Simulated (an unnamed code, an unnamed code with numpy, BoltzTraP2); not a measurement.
# KLiBr2 (invented, CuAu-ordered zincblende type): band edges, effective masses and transport, part 4 of 4

How do electrons and holes move in KLiBr2 (invented, CuAu-ordered zincblende type)? Find the band edges, their curvature and the transport coefficients against doping.

unnamed code; DFT PBE, scalar-relativistic, plane waves, PAW.

So far, gap on the ground-state mesh (eV): step 2 (a first look on a coarse mesh) 4.39; step 4 (relaxation) 4.10; step 5 (tighter thresholds) 4.10; step 6 (band mesh and path) 4.10; step 8 (curvature at the band edges) 4.10.

## Step 9: Transport from the interpolated bands

Boltzmann transport with one relaxation time: doping only moves the chemical potential, and τ drops out of the Seebeck and Hall coefficients.

This step: DFT PBE, scalar-relativistic, plane waves, PAW (unnamed code with numpy post-processing).

This step gave:

```yaml
hole_density_of_states_mass_at_300_k: 18.8 m_e, all valleys
electron_density_of_states_mass_at_300_k: 0.474 m_e, all valleys; rough where light
gap_used: 4.097 eV
```

Rigid bands, constant relaxation time; rows that the mesh does not resolve are left out; y agrees with x. Transport, by row, the first 40 of 48 rows:

```csv
T (K),"doping (cm^-3, + holes)",mu - E_VBM (eV),S x (uV/K),S z (uV/K),sigma/tau x (1/(Ω m s)),sigma/tau z (1/(Ω m s)),kappa_e/tau x (W/(m K s)),kappa_e/tau z (W/(m K s)),S² sigma/tau x (W/(m K² s)),S² sigma/tau z (W/(m K² s)),"R_H, B along z (cm³/C)",Lorenz number (1e-8 V²/K²),conductivity mass (m_e),minority/majority carriers,mean S with tau ~ 1/DOS (uV/K)
300,-1.00e21,4.753,-16,-15,4.12e19,4.31e19,3.01e14,3.13e14,1.06e10,9.67e9,-0.00625,2.43,0.673,2.90e-80,-4.8
300,-3.00e20,4.421,-32,-32.1,1.51e19,1.61e19,1.08e14,1.15e14,1.54e10,1.66e10,-0.0208,2.39,0.548,3.60e-74,-15
300,-1.00e20,4.257,-64.1,-64.1,5.51e18,5.85e18,3.75e13,3.98e13,2.27e10,2.41e10,-0.0625,2.27,0.501,6.30e-71,-39.3
300,-3.00e19,4.162,-127.3,-127.4,1.71e18,1.82e18,1.06e13,1.12e13,2.78e10,2.95e10,-0.208,2.06,0.484,8.10e-69,-92.1
300,-1.00e19,4.114,-206.2,-206.3,5.76e17,6.12e17,3.33e12,3.54e12,2.45e10,2.60e10,-0.624,1.93,0.479,1.60e-67,-165.2
300,-3.00e18,4.075,-303.7,-303.9,1.74e17,1.84e17,9.72e11,1.03e12,1.60e10,1.70e10,-2.08,1.87,0.477,2.40e-66,-260
300,-1.00e18,4.044,-396.5,-396.7,5.79e16,6.14e16,3.21e11,3.40e11,9.10e9,9.67e9,-6.23,1.85,0.477,2.40e-65,-351.8
300,-1.00e17,3.984,-594.1,-594.3,5.79e15,6.15e15,3.20e10,3.39e10,2.04e9,2.17e9,-62.3,1.84,0.477,2.40e-63,-549
300,1.00e17,0.2566,1036,1078,2.38e14,1.07e14,9.14e8,4.59e8,2.55e8,1.24e8,130,1.31,14.5,2.50e-63,1022
300,1.00e18,0.197,837.6,879.1,2.38e15,1.06e15,9.14e9,4.59e9,1.67e9,8.23e8,13,1.31,14.5,2.50e-65,823.1
300,3.00e18,0.1686,742.9,784.4,7.13e15,3.20e15,2.74e10,1.38e10,3.94e9,1.97e9,4.33,1.31,14.5,2.70e-66,728.4
300,1.00e19,0.1375,639.2,680.7,2.38e16,1.06e16,9.14e10,4.59e10,9.71e9,4.94e9,1.3,1.31,14.5,2.50e-67,624.8
300,3.00e19,0.109,544.7,586.1,7.12e16,3.19e16,2.74e11,1.38e11,2.11e10,1.10e10,0.434,1.31,14.6,2.70e-68,530.6
300,1.00e20,0.0777,441.3,482.7,2.36e17,1.06e17,9.11e11,4.57e11,4.59e10,2.48e10,0.131,1.31,14.6,2.40e-69,428.5
300,3.00e20,0.0486,347.7,389,6.96e17,3.17e17,2.71e12,1.36e12,8.41e10,4.80e10,0.0442,1.32,14.8,2.60e-70,338.3
300,1.00e21,0.0153,247.4,287.9,2.20e18,1.04e18,8.86e12,4.40e12,1.35e11,8.65e10,0.0138,1.35,15.5,2.20e-71,249.6
600,-1.00e21,4.748,-32.3,-29.1,4.10e19,4.26e19,5.88e14,5.97e14,4.27e10,3.60e10,-0.00627,2.37,0.679,6.90e-40,-9.1
600,-3.00e20,4.414,-63.3,-63.3,1.49e19,1.58e19,2.02e14,2.14e14,5.95e10,6.34e10,-0.0209,2.26,0.557,1.50e-36,-32.6
600,-1.00e20,4.243,-117.7,-117.9,5.38e18,5.72e18,6.67e13,7.10e13,7.46e10,7.95e10,-0.0626,2.07,0.513,1.20e-34,-79.2
600,-3.00e19,4.132,-201.9,-202,1.67e18,1.77e18,1.91e13,2.03e13,6.79e10,7.23e10,-0.209,1.91,0.497,3.40e-33,-157.4
600,-1.00e19,4.061,-290.3,-290.4,5.60e17,5.95e17,6.22e12,6.62e12,4.72e10,5.02e10,-0.625,1.85,0.493,4.10e-32,-243.2
600,-3.00e18,3.993,-391.7,-391.8,1.69e17,1.79e17,1.85e12,1.96e12,2.59e10,2.75e10,-2.08,1.83,0.491,5.10e-31,-343.6
600,-1.00e18,3.935,-485.7,-485.8,5.62e16,5.98e16,6.14e11,6.53e11,1.33e10,1.41e10,-6.25,1.82,0.491,4.70e-30,-437.3
600,-1.00e17,3.815,-683.8,-683.9,5.63e15,5.98e15,6.13e10,6.52e10,2.63e9,2.80e9,-62.5,1.82,0.491,4.80e-28,-635.2
600,1.00e17,0.5622,1101,1113,1.83e14,1.03e14,1.38e9,5.74e8,2.22e8,1.27e8,93.2,1.18,18,4.80e-28,-
600,1.00e18,0.4432,902.7,914.5,1.83e15,1.03e15,1.38e10,5.74e9,1.49e9,8.60e8,9.32,1.18,18,4.80e-30,931.3
600,3.00e18,0.3864,808.1,819.8,5.49e15,3.08e15,4.13e10,1.72e10,3.58e9,2.07e9,3.11,1.18,18,5.30e-31,836.6
600,1.00e19,0.3241,704.3,716.1,1.83e16,1.03e16,1.38e11,5.74e10,9.07e9,5.27e9,0.932,1.18,18,4.80e-32,732.9
600,3.00e19,0.2672,609.7,621.4,5.48e16,3.08e16,4.13e11,1.72e11,2.04e10,1.19e10,0.31,1.18,18,5.30e-33,638.2
600,1.00e20,0.2047,505.9,517.5,1.83e17,1.03e17,1.38e12,5.75e11,4.67e10,2.75e10,0.0927,1.19,18.1,4.70e-34,534.7
600,3.00e20,0.1471,411.4,422.6,5.45e17,3.08e17,4.14e12,1.73e12,9.23e10,5.50e10,0.0305,1.19,18.1,5.20e-35,440.6
600,1.00e21,0.0821,308.1,317.7,1.79e18,1.02e18,1.39e13,5.81e12,1.70e11,1.04e11,0.00876,1.21,18.3,4.40e-36,338.5
900,-1.00e21,4.739,-48,-41.3,4.05e19,4.17e19,8.47e14,8.08e14,9.35e10,7.10e10,-0.00629,2.27,0.689,2.30e-26,-13.4
900,-3.00e20,4.4,-92.5,-91.7,1.45e19,1.55e19,2.82e14,2.93e14,1.24e11,1.30e11,-0.0209,2.14,0.569,6.10e-24,-51.7
900,-1.00e20,4.218,-159.2,-159.1,5.22e18,5.55e18,9.24e13,9.74e13,1.32e11,1.41e11,-0.0628,1.96,0.529,1.90e-22,-113
900,-3.00e19,4.085,-251,-251,1.61e18,1.71e18,2.70e13,2.85e13,1.02e11,1.08e11,-0.209,1.86,0.514,3.50e-21,-201.4
900,-1.00e19,3.988,-342,-342.1,5.41e17,5.75e17,8.89e12,9.40e12,6.33e10,6.73e10,-0.627,1.82,0.51,3.70e-20,-291.1
900,-3.00e18,3.891,-444.5,-444.5,1.63e17,1.73e17,2.65e12,2.81e12,3.22e10,3.42e10,-2.09,1.81,0.509,4.30e-19,-393
900,-1.00e18,3.804,-538.8,-538.8,5.43e16,5.77e16,8.83e11,9.34e11,1.58e10,1.68e10,-6.27,1.8,0.508,3.90e-18,-487.2
900,-1.00e17,3.625,-737,-737,5.43e15,5.78e15,8.83e10,9.34e10,2.95e9,3.14e9,-62.7,1.8,0.508,4.00e-16,-685.4
```

Mean of the diagonal. The Seebeck coefficient by p-type doping:

```csv
p-type doping (cm^-3),300 K (μV/K),600 K (μV/K),900 K (μV/K)
1.0e17,1050,1105,1126
1.0e18,851,907,927
3.0e18,757,812,833
1.0e19,653,708,729
3.0e19,558,614,634
1.0e20,455,510,530
3.0e20,362,415,436
1.0e21,261,311,331
```

The density of states has structure finer than the step of the table below, so its rows give means over 0.25 eV, whole bins alone (the curve runs from -1.5 to 5.58 eV). Peaks (eV: height): -1.340: 10.3, -0.980: 15.3, -0.340: 17.8, -0.060: 34.9.

Density of states against energy, zero at the valence-band maximum; means over each step:

```csv
energy (eV),density of states (states/eV/cell)
-1.25,5.67
-1.00,10.0
-0.75,6.46
-0.50,6.79
-0.25,9.47
0.00,8.65
0.25,0
0.50,0
0.75,0
1.00,0
1.25,0
1.50,0
1.75,0
2.00,0
2.25,0
2.50,0
2.75,0
3.00,0
3.25,0
3.50,0
3.75,0
4.00,0.00568
4.25,0.130
4.50,0.260
4.75,0.402
5.00,0.597
5.25,0.934
```

Settings: bands on 12×12×8 points, 926 star functions (5 a point), sums on 72×72×48; no shift of the gap.

The thermal density-of-states mass of electrons, 0.47 mₑ, agrees with 0.46 mₑ from the curvature and the valley count.

## Step 10: BoltzTraP2

BoltzTraP2 reads the same dense bands, as an independent check.

This step: DFT PBE, scalar-relativistic, plane waves, PAW; rigid bands, constant relaxation time (BoltzTraP2 26.3.1).

Run with:

```console
btp2 -vv -n 2 interpolate -m 8 -e -0.15 -E 0.15 boltztrap.boltztrap
btp2 -vv -n 2 integrate interpolation.bt2 300:1000:300
```

Numbers of over 12 decimals in the logs are rounded to 6 here.

What it wrote:

```text
[... loader messages cut ...]
INFO    │ successfully loaded a VASP calculation
INFO    │ Fermi energy: 0.065138
INFO    │ Number of independent second-order linear response tensors: 2
INFO    │ Nvalence (before BANDANA) = 26.0
INFO    │ BANDANA output
INFO    │ 7 -0.063179 -0.042769 True
INFO    │ 8 -0.054961 -0.036891 True
INFO    │ 9 -0.043820 -0.030505 True
INFO    │ 10 -0.031650 -0.017336 True
INFO    │ 11 -0.031650 -0.010150 True
INFO    │ 12 -0.021877 -0.010150 True
INFO    │ 13 0.140427 0.228588 True
INFO    │ 14 0.194366 0.245324 True
INFO    │ Nvalence (after BANDANA chops off low and high lying bands) = 12.0
INFO    │ there are 140 irreducible k points in the input
INFO    │ 1120 irreducible k points have been requested
INFO    │ 16 unique rotations
INFO    │ 17920 total k points in the sphere
INFO    │ 1358 irreducible k points have been generated
INFO    │ the interpolation took 0.213 s
INFO    │ about to save the results to <dir>
INFO    │ saving the results took 0.101 s
INFO    │ successfully loaded a BT2 calculation
INFO    │ Fermi energy: 0.065138
INFO    │ sucessfully loaded interpolation.bt2
INFO    │ rebuilding the bands took 0.502 s
INFO    │ computing the DOS took 0.171 s
INFO    │ smoothing the DOS took 0.00108 s
INFO    │ Temperatures: [300. 600. 900.]
INFO    │ Fermi level from DFT: 0.065138
INFO    │ Refined Fermi level: 0.065185
INFO    │ Intrinsic chemical potential for each T: [0.06518549 0.06518549 0.06518549]
INFO    │ Chemical potentials: [-3.68116112e-02 -3.63372060e-02 -3.58628009e-02 -3.53883957e-02
INFO    │  ...
INFO    │ computing the FD moments took 0.253 s
INFO    │ trace output file: interpolation.trace
INFO    │ conductivity/seebeck output file: interpolation.condtens
INFO    │ Hall coefficient output file: interpolation.halltens
INFO    │ JSON output file: interpolation.btj
```

Run time: 6.6 s. Hardware: 2 threads of AMD EPYC 7R43, shared host; peak memory 0.57 GiB; 7.3 s of CPU time.

Resolved: 1.6 or more steps of the interpolation mesh to the thermal or Fermi wavevector, and some 400 points in the thermal shell; interpolated between the rows of .condtens and .halltens to the stated doping; y agrees with x. Transport, by row:

```csv
T (K),"doping (cm^-3, + holes)",mu - E_VBM (eV),S x (uV/K),S z (uV/K),sigma/tau x (1/(Ω m s)),sigma/tau z (1/(Ω m s)),kappa_e/tau x (W/(m K s)),kappa_e/tau z (W/(m K s)),"R_H xyz, B along z (cm³/C)",resolved by the mesh
300,-1.00e21,4.753,-12.9,-16.2,4.15e19,4.37e19,2.98e14,3.04e14,-0.00622,yes
300,-3.00e20,4.421,-31,-29.7,1.53e19,1.59e19,1.10e14,1.19e14,-0.0206,no
300,-1.00e20,4.257,-63.9,-65.1,5.42e18,5.81e18,3.77e13,4.00e13,-0.0636,no
300,-3.00e19,4.163,-128.8,-127,1.73e18,1.86e18,1.03e13,1.11e13,-0.206,no
300,-1.00e19,4.113,-210.9,-208.9,5.58e17,6.05e17,3.28e12,3.53e12,-0.645,no
300,-1.00e18,4.043,-397.3,-395.5,5.46e16,5.95e16,3.30e11,3.56e11,-6.61,no
300,1.00e18,0.1975,837.4,877.9,2.36e15,1.06e15,9.01e9,4.61e9,13.1,yes
300,1.00e19,0.1379,639.2,679.7,2.36e16,1.06e16,9.10e10,4.64e10,1.31,yes
300,3.00e19,0.1094,544.6,585.1,7.07e16,3.19e16,2.73e11,1.39e11,0.439,yes
300,1.00e20,0.0781,441.3,481.8,2.34e17,1.06e17,9.09e11,4.62e11,0.132,yes
300,3.00e20,0.049,347.7,388.1,6.92e17,3.17e17,2.71e12,1.37e12,0.0447,yes
300,1.00e21,0.0156,247.4,287.3,2.19e18,1.04e18,8.83e12,4.43e12,0.0139,yes
600,-1.00e21,4.748,-32.2,-29.5,4.10e19,4.25e19,5.87e14,5.94e14,-0.00627,yes
600,-3.00e20,4.414,-62.7,-63.8,1.50e19,1.59e19,2.01e14,2.14e14,-0.0207,yes
600,-1.00e20,4.243,-118.2,-117.6,5.36e18,5.72e18,6.74e13,7.15e13,-0.0629,yes
600,-3.00e19,4.132,-202.1,-201.4,1.66e18,1.78e18,1.90e13,2.04e13,-0.209,yes
600,-1.00e19,4.061,-291.2,-290.1,5.55e17,5.96e17,6.16e12,6.61e12,-0.631,yes
600,-1.00e18,3.934,-486.8,-485.6,5.54e16,5.96e16,6.08e11,6.53e11,-6.34,yes
600,1.00e18,0.4434,902.7,914.3,1.82e15,1.03e15,1.37e10,5.75e9,9.37,yes
600,1.00e19,0.3244,704.3,715.9,1.82e16,1.03e16,1.38e11,5.76e10,0.936,yes
600,3.00e19,0.2675,609.7,621.2,5.47e16,3.08e16,4.13e11,1.73e11,0.312,yes
600,1.00e20,0.205,506,517.4,1.82e17,1.03e17,1.38e12,5.77e11,0.0931,yes
600,3.00e20,0.1474,411.5,422.4,5.44e17,3.08e17,4.14e12,1.73e12,0.0307,yes
600,1.00e21,0.0824,308.2,317.6,1.79e18,1.02e18,1.39e13,5.83e12,0.00879,yes
900,-1.00e21,4.739,-48.1,-41.6,4.05e19,4.16e19,8.48e14,8.08e14,-0.00629,yes
900,-3.00e20,4.4,-92.2,-91.7,1.46e19,1.55e19,2.81e14,2.92e14,-0.0209,yes
900,-1.00e20,4.218,-159.8,-159,5.22e18,5.56e18,9.24e13,9.77e13,-0.0628,yes
900,-3.00e19,4.085,-251.5,-250.7,1.61e18,1.72e18,2.70e13,2.86e13,-0.21,yes
900,-1.00e19,3.988,-342.7,-341.7,5.39e17,5.76e17,8.86e12,9.43e12,-0.63,yes
900,-1.00e18,3.804,-539.5,-538.5,5.40e16,5.78e16,8.79e11,9.37e11,-6.31,yes
900,1.00e18,0.6964,929.1,923.3,1.72e15,9.81e14,1.73e10,6.71e9,4.29,yes
900,1.00e19,0.5178,731,724.9,1.72e16,9.81e15,1.76e11,6.73e10,0.428,yes
900,3.00e19,0.4325,636.3,630.2,5.17e16,2.94e16,5.28e11,2.02e11,0.142,yes
900,1.00e20,0.3388,532.6,526.3,1.72e17,9.81e16,1.76e12,6.75e11,0.0423,yes
900,3.00e20,0.2527,437.8,431.2,5.16e17,2.94e17,5.30e12,2.03e12,0.0137,yes
900,1.00e21,0.156,333.8,326.2,1.71e18,9.77e17,1.78e13,6.84e12,0.00365,yes
```

Where its mesh resolves the carriers it lies within 2 µV/K of the own sums, in the mean over directions.

## Step 11: Transport again, with the gap or the interpolation changed

Another number of star functions tests whether the interpolation has settled.

This step: DFT PBE, scalar-relativistic, plane waves, PAW (unnamed code with numpy post-processing).

Numbers from this step:

```
electron density-of-states mass at 300 K : 0.476 m_e, all valleys; rough where light
```

Mean of the diagonal. Table of Seebeck coefficient by n-type doping:

```csv
n-type doping (cm^-3),300 K (μV/K),600 K (μV/K),900 K (μV/K)
1.0e17,-594,-684,-737
1.0e18,-397,-486,-539
3.0e18,-304,-392,-445
1.0e19,-207,-291,-342
3.0e19,-,-202,-251
1.0e20,-64,-118,-159
3.0e20,-31.5,-63.2,-92.2
1.0e21,-15.5,-31.2,-45.8
```

Mean of the diagonal. The Seebeck coefficient by p-type doping:

```csv
p-type doping (cm^-3),300 K (μV/K),600 K (μV/K),900 K (μV/K)
1.0e17,1050,1105,1126
1.0e18,851,906,927
3.0e18,756,812,833
1.0e19,653,708,729
3.0e19,558,613,634
1.0e20,455,510,530
3.0e20,361,415,436
1.0e21,261,311,331
```

Settings: bands on 12×12×8 points, 395 star functions (2 a point), sums on 50×50×33; no shift of the gap.

For p-type 1e18 cm⁻³ at 900 K the Seebeck coefficient goes from 927 to 927 µV/K.

## Step 12: What came out

| Quantity | Value |
| --- | --- |
| gap | 4.097 eV, indirect |
| valence-band maximum | Z |
| conduction-band minimum | Γ |
| electron masses (mₑ) | 0.443, 0.469, 0.469 |
| hole masses along [100], from the top branch down (mₑ) | 13.7, 1.88 |
| hole masses along [001], from the top branch down (mₑ) | 10.1, 10.1 |
| Seebeck coefficient at 300 K, n-type 1e19 cm⁻³ (x, y, z) | -206, -206, -206 µV/K |
| Seebeck coefficient at 300 K, p-type 1e19 cm⁻³ (x, y, z) | 639, 639, 681 µV/K |

What this shows: KLiBr2 (invented, CuAu-ordered zincblende type) has an indirect gap of 4.10 eV at this level, from Z to Γ, with conductivity masses of 0.46 mₑ (from the curvature) for electrons and 14 mₑ (thermal average) for holes. The conduction valley is nearly isotropic. The valence top is 2-fold degenerate, so holes have several branches whose masses depend on direction. At 1e20 cm⁻³ and 300 K the power factor over τ is larger for holes, by a factor of 1.7; equal relaxation times are assumed, which favours heavy bands. BoltzTraP2 and the finer own interpolation differ by 0 µV/K in the median over 31 shared points, 2 at most. Between 1e17 and 1e18 cm⁻³ the Seebeck coefficient of holes falls by 198 µV/K, the (k/e) ln 10 = 198 µV/K a decade of a non-degenerate gas. At 300 K and 1e18 cm⁻³ the holes give a Lorenz number of 1.31e-8 V²/K², against 1.86e-8 for one parabolic band: bands that are flat along one direction or narrow against kT pull it down (1.49e-8 in two dimensions). Holes this heavy tend to trap themselves as small polarons, for which band transport fails. Holes in wide-gap halides tend to trap themselves and hop, and such crystals are hard to dope, so the p-type rows are formal. Semilocal functionals usually give gaps that are too small, and light masses that are too light along with them. Spin–orbit coupling is left out, which can shift and split bands of the heavier elements. The structure was built on a prototype and is not known to exist; its stability against other structures was not tested.

[Launcher and loader lines and one remark on files are left out of these logs.]

[Logs are printed without paths, hosts, clocks, repeated set-up lines and the standing remarks that a program may print on its own settings, such as how far it seeks lower states.]

[Hosts, paths, dates, database ids (printed as entryN), source tags and the programs' standing remarks are cut or masked in the printed files.]
